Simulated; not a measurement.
# Y on Al(100): change of the work function, part 5 of 5

Wanted: Δφ(θ) for Y/Al(100), starting from the hollow site.

Plane-wave DFT, PBE, built-in PAW (the session's first sound run).

So far, work function, upper face (eV): step 2 (the clean slab, PBE) 4.32; step 7 (the 0.25 ML cell at another level of theory, cutoff 979.61 eV, functional PBE, PBE norm-conserving) 2.59; step 8 (the 0.25 ML cell at another level of theory, cutoff 420 eV, functional PBEsol) 2.63; step 9 (the 0.25 ML cell at another level of theory, cutoff 900 eV, functional PBE, PBE JTH) 2.60; step 10 (the 0.25 ML cell at another level of theory, cutoff 420 eV, functional RPBE) 2.47.

**13. A changed input: efield.amplitude = 0.05**

System of this step: Al(100). The cell holds 4 atoms: 4 Al. Its edges and angles: a = 2.864 Å, b = 2.864 Å, c = 24.075 Å, α = 90.0°, β = 90.0°, γ = 90.0°. Vacuum lies along c.

Another changed input: it repeats the earlier run at 0 ML with efield.amplitude to 0.05.

input.yaml reads:

```yaml
crystal:
  lattice:
    - [2.8637824638, 0.0, 0.0]
    - [0.0, 2.8637824638, 0.0]
    - [0.0, 0.0, 24.075]
  atoms:
    - { symbol: Al, position: [0.5, 0.5, 0.3738317757] }
    - { symbol: Al, position: [0.0, 0.0, 0.4579439252] }
    - { symbol: Al, position: [0.5, 0.5, 0.5420560748] }
    - { symbol: Al, position: [0.0, 0.0, 0.6261682243] }
kpoints:
  mp_grid: { grid: [10, 10, 1] }
hamiltonian:
  xc: pbe
scf:
  occupations: { method: fermi_dirac, width: 0.1 }
  convergence: { dr2_threshold: 1.0e-08 }
efield:
  axis: 3
  dipole_correction: true
  ramp_position: 0.97
  ramp_width: 0.06
  amplitude: 0.05
relax:
  f_tol: 0.02
  max_steps: 60
  constraints: [{ sites: [0, 1] }]
output:
  write_potential: true
  write_density: true
  volumetric_format: npy
```

Launch:

```sh
dft run input.yaml --threads 4 --pin off --max-ram 6144MiB --backend cpu --events-out ev --progress --plain --runs-dir out
```

Numbers of over 12 decimals in the logs are rounded to 6 here.

The program printed:

```text
[...]
Crystal: 4 atoms, lattice volume = 197.445 Å³
Basis set: ecut = 420 eV, 3877 PW (Γ), exchange–correlation on 40×40×324 points (8 copies of the dense FFT grid, shifted against one another)
Bands: 10, of which v1, the nominal top of the filled ones, is band 6 counted from 1 (5 counted from 0)
Symmetry: 8 space group operations
k-points: 21 of 100
[...]
SCF iter   1: F=—  HF=-2149.618700 eV  |F-HF|=—  |Δ(HF+E_count)|=         —  Δρ=1.66e-2  dr2=4.44e0  ethr=3.10e-3  p=0.021 e·Å  D=1.92e-2 V/Å  ΔV_dip=-0.46 eV  dr2_dipole=1.27e-5  V_vac-E_F(+/−)=6.79/6.15 eV  ⟨swp⟩=8.3  Hψ=1921  notcnv=0
[...]
SCF iter   8: F=-2149.024654 eV  HF=-2149.024654 eV  |F-HF|=2.10e-9  |Δ(HF+E_count)|=   5.02e-8  Δρ=3.03e-7  dr2=1.66e-10  ethr=8.33e-11  p=0.021 e·Å  D=1.96e-2 V/Å  ΔV_dip=-0.47 eV  dr2_dipole=1.84e-14  V_vac-E_F(+/−)=4.64/4.01 eV  ⟨swp⟩=9.4  Hψ=1433  notcnv=0
SCF 1 converged in 8 iterations: F = -2149.024654 eV  dr2 = 1.66e-10
[...]
relax step   1: F+E_penalty+E_count = -2149.02465401 eV  Δ(F+E_penalty+E_count) = +0.000e0 eV  max|allowed force component| = 1.727e-1 eV/Å  Δτ_max = 0.0000 Å  (8 SCF iters, accepted)
[...]
SCF iter   7: F=-2149.039110 eV  HF=-2149.039110 eV  |F-HF|=3.34e-9  |Δ(HF+E_count)|=   4.72e-8  Δρ=6.11e-7  dr2=2.29e-9  ethr=8.33e-11  p=0.023 e·Å  D=2.08e-2 V/Å  ΔV_dip=-0.50 eV  dr2_dipole=1.61e-11  V_vac-E_F(+/−)=4.59/3.99 eV  ⟨swp⟩=9.7  Hψ=1470  notcnv=0
SCF 2 converged in 7 iterations: F = -2149.039110 eV  dr2 = 2.29e-9
[...]
relax step   2: F+E_penalty+E_count = -2149.03911045 eV  Δ(F+E_penalty+E_count) = -1.446e-2 eV  max|allowed force component| = 6.177e-2 eV/Å  Δτ_max = 0.1950 Å  (7 SCF iters, accepted)
SCF iter   1: F=—  HF=-2149.042764 eV  |F-HF|=—  |Δ(HF+E_count)|=         —  Δρ=7.81e-4  dr2=9.44e-3  ethr=9.57e-4  p=0.023 e·Å  D=2.08e-2 V/Å  ΔV_dip=-0.50 eV  dr2_dipole=1.78e-3  V_vac-E_F(+/−)=4.59/3.99 eV  ⟨swp⟩=3.7  Hψ=921  notcnv=0
[...]
SCF iter   6: F=-2149.041675 eV  HF=-2149.041675 eV  |F-HF|=7.80e-9  |Δ(HF+E_count)|=   5.90e-8  Δρ=8.29e-7  dr2=3.43e-9  ethr=8.33e-11  p=0.022 e·Å  D=2.04e-2 V/Å  ΔV_dip=-0.49 eV  dr2_dipole=4.35e-11  V_vac-E_F(+/−)=4.61/4.00 eV  ⟨swp⟩=9.4  Hψ=1421  notcnv=0
SCF 3 converged in 6 iterations: F = -2149.041675 eV  dr2 = 3.43e-9
relax step   3: F+E_penalty+E_count = -2149.04167464 eV  Δ(F+E_penalty+E_count) = -2.564e-3 eV  max|allowed force component| = 1.497e-2 eV/Å  Δτ_max = 0.0637 Å  (6 SCF iters, accepted)
[...]
SCF converged after 6 iterations
Free energy (F): -2149.041675 eV
[...]
Internal energy: -2148.972124 eV  (E = F + TS)
E sigma→0 (E₀):  -2149.006899 eV
Entropy (-TS):   -0.069550 eV (-17.388 meV/atom)
Fermi energy:    -0.157698 eV
Dipole field:    D = 0.020455 V/Å  (p = 0.022320 e·Å, saw-weighted, corrected)
Work function:   not extracted (applied field tilts the vacuum); planar V_es + V_field profile in the machine report
[...]
--- Forces (eV/Å), atoms counted from 1 ---
  atom   1  Al     0.00000000     0.00000000    -0.15890843
  atom   2  Al     0.00000000     0.00000000     0.13683627
  atom   3  Al    -0.00000000     0.00000000     0.01496536
  atom   4  Al    -0.00000000     0.00000000     0.00710534
  max |Σ_I F_I| component: 1.46e-6 eV/Å
--- Band table (eV; the first three rows and the last of 21) ---
[...]
--- Relaxed structure (3 steps of the walk, 3 accepted, 0 SCFs on fresh bases) ---
  F+E_penalty+E_count = -2149.04167464 eV   max|allowed force component| = 1.497e-2 eV/Å
  atoms:
    - { symbol: Al, position: [0.5, 0.5, 0.373832] }
    - { symbol: Al, position: [0.0, 0.0, 0.457944] }
    - { symbol: Al, position: [0.5, 0.5, 0.545376] }
    - { symbol: Al, position: [0, 0.0, 0.631624] }
```

Elapsed: 6.1 s, on 4 threads of AMD EPYC 7R43, shared host; peak memory 0.39 GiB; 20 s of CPU time.

The steps of the relaxation:

| step | energy less that of the first step (eV) | largest force component (eV/Å) |
| --- | --- | --- |
| 1 | 0.0000 | 0.1727 |
| 2 | -0.0145 | 0.0618 |
| 3 | -0.0170 | 0.0150 |

Forces are held to the 8 operations that the run works with; a distortion that breaks them can't arise in this run.

The atoms that moved most (Å):

| atom | dx | dy | dz | length |
| --- | --- | --- | --- | --- |
| Al4 | 0.000 | 0.000 | 0.131 | 0.131 |
| Al3 | 0.000 | 0.000 | 0.080 | 0.080 |

The relaxed structure:

```xyz
4
Lattice="2.8638 0.0000 0.0000 0.0000 2.8638 0.0000 0.0000 0.0000 24.0750" Properties=species:S:1:pos:R:3
Al    1.4319    1.4319    9.0000
Al    0.0000    0.0000   11.0250
Al    1.4319    1.4319   13.1299
Al    0.0000    0.0000   15.2064
```

This step gave:

```yaml
energy_at_zero_smearing: -2149.0069 eV
dipole_along_the_normal: 0.02232 e·Å
```

| quantity | this run | earlier run | difference |
| --- | --- | --- | --- |
| dipole along the normal (e·Å) | 0.02232 | 7.08e-4 | 0.022 |

The applied field differs between the two, so the dipoles differ in any case.

**14. Results**

```json
{"work function of the clean face": "4.32 eV", "work function at 0.11 ML": "2.70 eV", "work function at 0.25 ML": "2.59 eV", "work function at 0.5 ML": "3.23 eV", "dipole per adsorbate at 0.11 ML, positive end outwards": "3.13 D"}
```

What this shows: Y lowers the work function of Al(100) at the lowest coverage, by 1.62 eV: the adsorbate layer has its positive end outwards. The dipole per adsorbate falls from 3.13 to 0.46 D as the layer fills. Neighbouring dipoles depolarise each other, and heights and bonding change with coverage too. The work function passes a minimum near 0.25 ML among the coverages run and rises again. The slab has 4 layers, at the tabulated experimental lattice constant, one starting site was run, and quantum-size effects of a slab this thin can reach one or two tenths of an eV. The main runs have no spin polarisation; a magnetic state could lie lower and would change these results.

[Logs are printed without paths, hosts, clocks, repeated set-up lines and the standing remarks that a program may print on its own settings, such as how far it seeks lower states.]

[Hosts, paths, dates, database ids (printed as entryN), source tags and the programs' standing remarks are cut or masked in the printed files.]

[Maps of the electrostatic potential energy from the program leave out the sawtooth potential of an applied field or a dipole correction, so their vacuum need not be flat; planar profiles and work functions include it.]
